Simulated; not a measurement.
# Simulated STM of Au(110)-(2x1)-Li, hollow site, part 2 of 3

What would an STM show on Au(110)-(2x1)-Li, hollow site at several biases?

Plane-wave DFT, PBE, built-in PAW (the session's first sound run).

So far, work function, upper face (eV): step 2 (relaxing the slab) 3.28.

**3. Band densities for the images**

This step: plane-wave DFT, PBE, built-in PAW; Tersoff-Hamann images.

In the Tersoff-Hamann model the current follows the density of the states between the Fermi level and the bias, at the tip's place. That density is a faint tail, so the mesh is dense, empty bands are added and converged tightly, and narrow windows give the spectrum.

The input, input.yaml:

```yaml
crystal:
  lattice:
    - [4.08, 0.0, 0.0]
    - [0.0, 5.7699913345, 0.0]
    - [0.0, 0.0, 23.7729788718]
  atoms:
    - { symbol: Au, position: [0.0, 0.0, 0.3575487971] }
    - { symbol: Au, position: [0.0, 0.5, 0.3575487971] }
    - { symbol: Au, position: [0.5, 0.25, 0.4182268401] }
    - { symbol: Au, position: [0.5, 0.75, 0.4182268401] }
    - { symbol: Au, position: [0.0, -0.0024553763, 0.4833968459] }
    - { symbol: Au, position: [0.0, 0.5024553763, 0.4833968459] }
    - { symbol: Au, position: [0.5, 0.25, 0.5463138849] }
    - { symbol: Au, position: [0.5, 0.75, 0.5516290552] }
    - { symbol: Au, position: [0.0, 0.0019584225, 0.6116819044] }
    - { symbol: Au, position: [0.0, 0.4980415775, 0.6116819044] }
    - { symbol: Li, position: [0.5, 0.25, 0.6593157013] }
kpoints:
  mp_grid: { grid: [14, 10, 1] }
hamiltonian:
  xc: pbe
scf:
  occupations: { method: fermi_dirac, width: 0.05 }
  convergence: { dr2_threshold: 1.0e-09 }
  n_extra_bands: 23
efield:
  axis: 3
  dipole_correction: true
  ramp_position: 0.97
  ramp_width: 0.06
output:
  band_densities:
    - { e_range: [-0.3, 0] }
    - { e_range: [-1.0, 0] }
    - { e_range: [-2.0, 0] }
    - { e_range: [0, 0.3] }
    - { e_range: [0, 1.0] }
    - { e_range: [0, 2.0] }
    - { e_range: [-2.0, -1.8] }
    - { e_range: [-1.8, -1.6] }
    - { e_range: [-1.6, -1.4] }
    - { e_range: [-1.4, -1.2] }
    - { e_range: [-1.2, -1.0] }
    - { e_range: [-1.0, -0.8] }
    - { e_range: [-0.8, -0.6] }
    - { e_range: [-0.6, -0.4] }
    - { e_range: [-0.4, -0.2] }
    - { e_range: [-0.2, 0.0] }
    - { e_range: [0.0, 0.2] }
    - { e_range: [0.2, 0.4] }
    - { e_range: [0.4, 0.6] }
    - { e_range: [0.6, 0.8] }
    - { e_range: [0.8, 1.0] }
    - { e_range: [1.0, 1.2] }
    - { e_range: [1.2, 1.4] }
    - { e_range: [1.4, 1.6] }
    - { e_range: [1.6, 1.8] }
    - { e_range: [1.8, 2.0] }
  band_residual_tolerance: 0.0001
  dos: { projected: true, e_range: [-5, 4] }
  write_potential: true
  write_density: true
  volumetric_format: npy
```

Launch:

```bash
> dft run input.yaml --threads 4 --pin off --max-ram 6144MiB --backend cpu --events-out ev --progress --plain --runs-dir out
```

Numbers of over 12 decimals in the logs are rounded to 6 here.

Output:

```text
[...]
Crystal: 11 atoms, lattice volume = 559.653 Å³
Basis set: ecut = 420 eV, 10941 PW (Γ)
Bands: 120, of which v1, the nominal top of the filled ones, is band 97 counted from 1 (96 counted from 0)
Symmetry: 4 space group operations
[...]
k-points: 48 of 140
[...]
SCF iter   1: F=—  HF=-131696.537846 eV  |F-HF|=—  |Δ(HF+E_count)|=         —  Δρ=1.97e-3  dr2=2.31e-1  ethr=1.77e-3  p=0.201 e·Å  D=6.49e-2 V/Å  ΔV_dip=-1.54 eV  dr2_dipole=1.38e-2  V_vac-E_F(+/−)=3.06/4.60 eV  ⟨swp⟩=7.0  Hψ=23686  notcnv=0  defer=324
[...]
SCF iter  10: F=-131696.536186 eV  HF=-131696.536186 eV  |F-HF|=6.98e-10  |Δ(HF+E_count)|=   2.39e-9  Δρ=2.27e-7  dr2=4.47e-10  ethr=1.00e-12  p=0.214 e·Å  D=6.93e-2 V/Å  ΔV_dip=-1.65 eV  dr2_dipole=2.82e-11  V_vac-E_F(+/−)=3.27/4.92 eV  ⟨swp⟩=19.1  Hψ=29047  notcnv=0
SCF 1 converged in 10 iterations: F = -131696.536186 eV  dr2 = 4.47e-10
[...]
SCF converged after 10 iterations
Free energy (F): -131696.536186 eV
[...]
Internal energy: -131696.506703 eV  (E = F + TS)
E sigma→0 (E₀):  -131696.521445 eV
Entropy (-TS):   -0.029484 eV (-2.680 meV/atom)
Fermi energy:    3.515783 eV
Dipole field:    D = 0.069297 V/Å  (p = 0.214324 e·Å, saw-weighted, corrected)
Work function:   Φ+ = 3.2711 eV   Φ− = 4.9185 eV
[...]
--- Band table (eV; the first three rows and the last of 48) ---
  k-point 0: bands = [... 93 lower, 1.8640, 3.3408, 3.5995, 3.6748, 4.1267, 4.1961, 5.0037, 5.5076, ... 19 higher]
  k-point 1: bands = [... 93 lower, 1.8085, 2.8095, 3.1197, 3.4052, 4.3658, 4.5844, 5.3364, 5.5523, ... 19 higher]
  k-point 2: bands = [... 93 lower, 1.8031, 2.0605, 2.2362, 3.5633, 3.6512, 5.5061, 5.6610, 6.0571, ... 19 higher]
  k-point 47: bands = [... 93 lower, 2.2253, 2.2946, 2.8605, 2.9822, 3.6785, 3.7083, 4.3271, 4.5843, ... 19 higher]
--- Band densities, each state counted as filled ---
  window                                       electrons  max residual (eV)  cut levels
  e_range: [-0.3, 0]                            1.042857             2.6e-6           0
  e_range: [-1, 0]                              3.128571             2.6e-6           0
  e_range: [-2, 0]                             12.271429             2.6e-6           0
  e_range: [0, 0.3]                             1.428571             1.2e-5           0
  e_range: [0, 1]                               3.914286             4.7e-5           0
  e_range: [0, 2]                               7.385714             4.7e-5           0
  e_range: [-2, -1.8]                           4.771429             2.6e-6           0
  e_range: [-1.8, -1.6]                         2.342857             2.6e-6           0
  e_range: [-1.6, -1.4]                         0.857143             2.5e-6           0
  e_range: [-1.4, -1.2]                         0.714286             2.6e-6           0
  e_range: [-1.2, -1]                           0.457143             2.3e-6           0
  e_range: [-1, -0.8]                           0.628571             2.2e-6           0
  e_range: [-0.8, -0.6]                         0.700000             2.2e-6           0
  e_range: [-0.6, -0.4]                         0.500000             2.5e-6           0
  e_range: [-0.4, -0.2]                         0.714286             2.4e-6           0
  e_range: [-0.2, 0]                            0.585714             2.6e-6           0
  e_range: [0, 0.2]                             0.857143             1.2e-5           0
  e_range: [0.2, 0.4]                           0.971429             6.2e-6           0
  e_range: [0.4, 0.6]                           0.685714             4.4e-5           0
  e_range: [0.6, 0.8]                           0.685714             4.5e-5           0
  e_range: [0.8, 1]                             0.714286             4.7e-5           0
  e_range: [1, 1.2]                             0.857143             3.5e-5           0
  e_range: [1.2, 1.4]                           0.585714             3.2e-5           0
  e_range: [1.4, 1.6]                           0.785714             2.1e-5           0
  e_range: [1.6, 1.8]                           0.428571             1.7e-5           0
  e_range: [1.8, 2]                             0.814286             3.4e-5           0
```

Elapsed: 2.7 min, on 4 threads of Arm Neoverse V1, shared host; peak memory 3.7 GiB.

Numbers from this step:

```
energy at zero smearing        : -131696.5214 eV
work function, upper face      : 3.271 eV
work function, lower face      : 4.919 eV
dipole along the normal        : 0.2143 e·Å
decay constant at -0.3 V       : 0.9354 Å⁻¹
decay constant at -1 V         : 0.9843 Å⁻¹
decay constant at -2 V         : 1.034 Å⁻¹
decay constant at +0.3 V       : 0.9099 Å⁻¹
decay constant at +1 V         : 0.9052 Å⁻¹
decay constant at +2 V         : 0.7438 Å⁻¹
step between the vacuum levels : -1.647 eV
```

Tip height over the top atom over a1 and a2. Constant current at the density 1.035e-04 e/Å^3, sample bias +1 V.

Ten even steps from '0' (3.18 Å) to '9' (3.69 Å):
```
666555554444433333444445555566
444444433332222222223333444444
333333322221111111112222333333
333322221110000000001112222333
222222211100000000000111222222
333322221110000000001112222333
333333322221111111112222333333
444444433332222222223333444444
666555554444433333444445555566
777766666555555555555566666777
888877777666666666666677777888
888888888777777777777788888888
999999988888877777888888999999
999999999888888888888899999999
999999999988888888888999999999
999999999888888888888899999999
999999988888877777888888999999
888888888777777777777788888888
888877777666666666666677777888
777766666555555555555566666777
```
Columns: a1 from 0 to 0.967; rows upwards: a2 from 0 to 0.95.

Tip height over the top atom over a1 and a2. Constant current at the density 2.915e-04 e/Å^3, sample bias +2 V.

Ten even steps from '0' (3.16 Å) to '9' (3.70 Å):
```
555555554444444444444445555555
444444333333222222233333344444
333333222211111111111222233333
222222111110000000001111122222
222221111000000000000011112222
222222111110000000001111122222
333333222211111111111222233333
444444333333222222233333344444
555555554444444444444445555555
766666666655555555555666666666
888777777777666666677777777788
888888888888777777788888888888
999999999888888888888899999999
999999999999999999999999999999
999999999999999999999999999999
999999999999999999999999999999
999999999888888888888899999999
888888888888777777788888888888
888777777777666666677777777788
766666666655555555555666666666
```
Columns: a1 from 0 to 0.967; rows upwards: a2 from 0 to 0.95.

Tip height over the top atom over a1 and a2. Constant current at the density 2.411e-05 e/Å^3, sample bias -1 V.

Ten even steps from '0' (3.25 Å) to '9' (3.67 Å):
```
666555544443333333334444555566
554444433322222222222333444445
443333322211111111111222333334
333322221110000000001112222333
322222211100000000000111222222
333322221110000000001112222333
443333322211111111111222333334
554444433322222222222333444445
666555544443333333334444555566
777766665554444444445556666777
888877776665555555556667777888
988888877766666666666777888888
999998888777766666777788889999
999999988877777777777888999999
999999988887777777778888999999
999999988877777777777888999999
999998888777766666777788889999
988888877766666666666777888888
888877776665555555556667777888
777766665554444444445556666777
```
Columns: a1 from 0 to 0.967; rows upwards: a2 from 0 to 0.95.

Tip height over the top atom over a1 and a2. Constant current at the density 3.641e-05 e/Å^3, sample bias -2 V.

Ten even steps from '0' (3.27 Å) to '9' (3.66 Å):
```
666555544443333333334444555566
555444433322222222222333444455
443333322211111111111222333334
333322221110000000001112222333
332222211100000000000111222223
333322221110000000001112222333
443333322211111111111222333334
555444433322222222222333444455
666555544443333333334444555566
777766665554444444445556666777
888877776665555555556667777888
988888877766666666666777888888
999998888777766666777788889999
999999988877777777777888999999
999999988887777777778888999999
999999988877777777777888999999
999998888777766666777788889999
988888877766666666666777888888
888877776665555555556667777888
777766665554444444445556666777
```
Columns: a1 from 0 to 0.967; rows upwards: a2 from 0 to 0.95.

Density over a1 and a2. Constant height 3.5 Å over the top atom, sample bias +2 V.

Values in units of 1e-4 e/Å³, 12 rows by 16 columns, each cell a mean:
```
2.7 2.7 2.6 2.6 2.5 2.4 2.4 2.4 2.4 2.4 2.4 2.5 2.5 2.6 2.6 2.7
2.3 2.3 2.3 2.2 2.2 2.1 2.1 2.0 2.0 2.1 2.1 2.1 2.2 2.3 2.3 2.3
2.2 2.1 2.1 2.1 2.0 2.0 1.9 1.9 1.9 1.9 1.9 2.0 2.0 2.1 2.1 2.2
2.2 2.2 2.2 2.1 2.1 2.0 2.0 2.0 2.0 2.0 2.0 2.1 2.1 2.2 2.2 2.2
2.5 2.5 2.5 2.4 2.4 2.3 2.3 2.2 2.2 2.2 2.3 2.3 2.4 2.5 2.5 2.5
3.0 2.9 2.9 2.8 2.8 2.7 2.7 2.6 2.6 2.7 2.7 2.7 2.8 2.9 2.9 3.0
3.5 3.4 3.4 3.3 3.3 3.2 3.2 3.1 3.1 3.2 3.2 3.3 3.3 3.4 3.4 3.5
3.8 3.8 3.7 3.7 3.6 3.6 3.5 3.5 3.5 3.5 3.6 3.6 3.7 3.7 3.8 3.8
4.0 3.9 3.9 3.9 3.8 3.8 3.7 3.7 3.7 3.7 3.7 3.8 3.8 3.9 3.9 4.0
3.9 3.9 3.8 3.8 3.7 3.7 3.6 3.6 3.6 3.6 3.7 3.7 3.8 3.8 3.9 3.9
3.6 3.6 3.5 3.5 3.4 3.4 3.3 3.3 3.3 3.3 3.3 3.4 3.5 3.5 3.6 3.6
3.2 3.2 3.1 3.1 3.0 2.9 2.9 2.9 2.9 2.9 2.9 3.0 3.0 3.1 3.1 3.2
```
Columns: a1 from 0 to 0.967; rows upwards: a2 from 0 to 0.95.

Local density of states 4 A over the top atom against energy, zero at the Fermi level; values in e/(Å³ eV):

```
energy (eV)  mean over the cell  over Li (atom 11)  over Au (atom 9)
      -1.90              3.5e-6             3.9e-6            3.8e-6
      -1.70              5.7e-6             6.4e-6            6.1e-6
      -1.50              4.1e-6             4.5e-6            4.5e-6
      -1.30              3.5e-6             3.7e-6            3.9e-6
      -1.10              2.8e-6             3.3e-6            3.1e-6
      -0.90              3.3e-6             3.3e-6            3.8e-6
      -0.70              2.5e-6             2.4e-6            3.0e-6
      -0.50              3.0e-6             3.1e-6            3.6e-6
      -0.30              4.4e-6             3.5e-6            6.1e-6
      -0.10              3.2e-5             3.8e-5            3.3e-5
       0.10              3.6e-5             4.3e-5            3.8e-5
       0.30              6.2e-5             7.3e-5            6.5e-5
       0.50              2.8e-5             3.1e-5            3.1e-5
       0.70              4.8e-5             5.8e-5            5.3e-5
       0.90              3.7e-5             5.1e-5            3.9e-5
       1.10              4.7e-5             6.0e-5            5.0e-5
       1.30              2.8e-5             3.2e-5            3.0e-5
       1.50              5.6e-5             7.1e-5            5.7e-5
       1.70              3.5e-5             4.2e-5            3.9e-5
       1.90              3.1e-4             3.9e-4            3.1e-4
```

States from 0 to 1 eV. Planar mean of the window's density against height over the top atom:

```
height over the top atom (Å)  planar mean of the window's density (e/Å³)
                        1.50                                     0.00282
                        1.75                                     0.00193
                        2.00                                     0.00131
                        2.25                                      8.7e-4
                        2.50                                      5.8e-4
                        2.75                                      3.8e-4
                        3.00                                      2.5e-4
                        3.25                                      1.6e-4
                        3.50                                      1.0e-4
                        3.75                                      6.6e-5
                        4.00                                      4.2e-5
                        4.25                                      2.7e-5
                        4.50                                      1.7e-5
                        4.75                                      1.1e-5
                        5.00                                      6.7e-6
                        5.25                                      4.2e-6
                        5.50                                      2.6e-6
                        5.75                                      1.6e-6
                        6.00                                      1.0e-6
                        6.25                                      6.3e-7
                        6.50                                      3.9e-7
                        6.75                                      2.4e-7
```

Projected DOS per atom over height of the atomic layer and energy from the Fermi level. Layers: Au2 Au2 Au2 Au2 Au2 Li from below.

Ten even steps from '0' (0.04 states/eV) to '9' (3.69 states/eV), each cell a mean:
```
000001
000001
000000
000000
000000
000000
000000
000000
000000
000000
000000
000000
000000
211100
976430
955770
765790
846480
645570
757590
455550
585760
```
Columns: height of the atomic layer (Å) from 8.5 to 15.7 (not evenly spaced); rows upwards: energy from the Fermi level (eV) from -4.97 to 3.92.

Band density in the cb plane at fractional x = 0.500, with atoms of Au and Li within 0.2 Å of it.

Ten steps, logarithmic in the rise over the least value, from '0' (0.00 × 1e-2 Å⁻³) to '9' (3.75 × 1e-2 Å⁻³), each cell a mean:
```
23344444444433444454444433211000000000000000
23344556665433455565543332211000000000000000
22344578886534578876543322110000000000000000
22334579987544679987543222110000000000000000
22344578886534578876543322110000000000000000
23344556665433455565443332211000000000000000
23344444444433444454444433211000000000000000
23344444444433444444444443221100000000000000
23334445555444445554444443321100000000000000
22334467776444577765444333321100000000000000
12334578986545689986543442221100000000000000
12334578986545689986543442221100000000000000
22334467776444577765444333321100000000000000
23334445555444444454444443321100000000000000
23344444444433444444444443221100000000000000
```
Columns run along c (16.0 Å, from fractional 0.30 to 0.97 of the cell), rows up along b (5.8 Å). Atoms in or near the plane, at fractional coordinates: Au at (0.42, 0.25), Au at (0.42, 0.75), Au at (0.55, 0.25), Au at (0.55, 0.75), Li at (0.66, 0.25).

Band density in the cb plane at fractional x = 0.500, with atoms of Au and Li within 0.2 Å of it.

Values in units of 1e-2 Å⁻³, 8 rows by 16 columns, each cell a mean:
```
0.3 0.6 1.5 1.6 0.5 1.1 2.0 0.9 0.5 0.2 0.0 0.0 0.0 0.0 0.0 0.0
0.2 0.6 4.3 5.1 0.6 2.5 6.0 1.0 0.4 0.1 0.0 0.0 0.0 0.0 0.0 0.0
0.2 0.6 3.7 4.3 0.6 2.3 4.9 1.0 0.4 0.2 0.0 0.0 0.0 0.0 0.0 0.0
0.3 0.6 1.0 1.0 0.5 0.8 1.3 0.8 0.6 0.2 0.1 0.0 0.0 0.0 0.0 0.0
0.3 0.6 1.4 1.5 0.6 1.4 1.8 0.8 0.7 0.3 0.1 0.0 0.0 0.0 0.0 0.0
0.2 0.6 4.0 4.7 0.7 4.2 6.3 0.8 0.6 0.2 0.1 0.0 0.0 0.0 0.0 0.0
0.2 0.6 3.3 3.8 0.7 3.6 5.0 0.8 0.6 0.2 0.1 0.0 0.0 0.0 0.0 0.0
0.3 0.6 1.0 1.0 0.5 1.0 1.2 0.8 0.7 0.3 0.1 0.0 0.0 0.0 0.0 0.0
```
Columns run along c (16.0 Å, from fractional 0.30 to 0.97 of the cell), rows up along b (5.8 Å). Atoms in or near the plane, at fractional coordinates: Au at (0.42, 0.25), Au at (0.42, 0.75), Au at (0.55, 0.25), Au at (0.55, 0.75), Li at (0.66, 0.25).

Band density in the cb plane at fractional x = 0.500, with atoms of Au and Li within 0.2 Å of it.

Ten steps, logarithmic in the rise over the least value, from '0' (0.00 Å⁻³) to '9' (0.57 Å⁻³), each cell a mean:
```
11222234432212233432222221100000000000000000
01122357764222356753222111000000000000000000
01122368985322468864221111000000000000000000
01112369986322468874321110000000000000000000
01122368985322468864221111000000000000000000
01122357764222356753222111000000000000000000
11222234442212234432222221100000000000000000
11222223332212223322222221100000000000000000
11122245653222345532222221100000000000000000
01122368875223468753222211100000000000000000
01122468986323579864221221000000000000000000
01122468986323579864221221000000000000000000
01122368875223468753222111100000000000000000
11122245653222345532222221100000000000000000
11222223322112223322222221100000000000000000
```
Columns run along c (16.0 Å, from fractional 0.30 to 0.97 of the cell), rows up along b (5.8 Å). Atoms in or near the plane, at fractional coordinates: Au at (0.42, 0.25), Au at (0.42, 0.75), Au at (0.55, 0.25), Au at (0.55, 0.75), Li at (0.66, 0.25).

By hand: a state at energy E under a flat barrier decays with κ = 0.512 √(barrier in eV) Å⁻¹. For the window at +0.3 V the mean barrier is 3.27 − (+0.15) = 3.12 eV, so κ = 0.91 Å⁻¹ for states at the zone centre; the fit gives 0.91 Å⁻¹. The two agree.

Over the biases and setpoints the corrugation runs from 0.38 to 0.54 Å.

[end of part 2 of 3]

[Logs are printed without paths, hosts, clocks, repeated set-up lines and the standing remarks that a program may print on its own settings, such as how far it seeks lower states.]

[Hosts, paths, dates, database ids (printed as entryN), source tags and the programs' standing remarks are cut or masked in the printed files.]
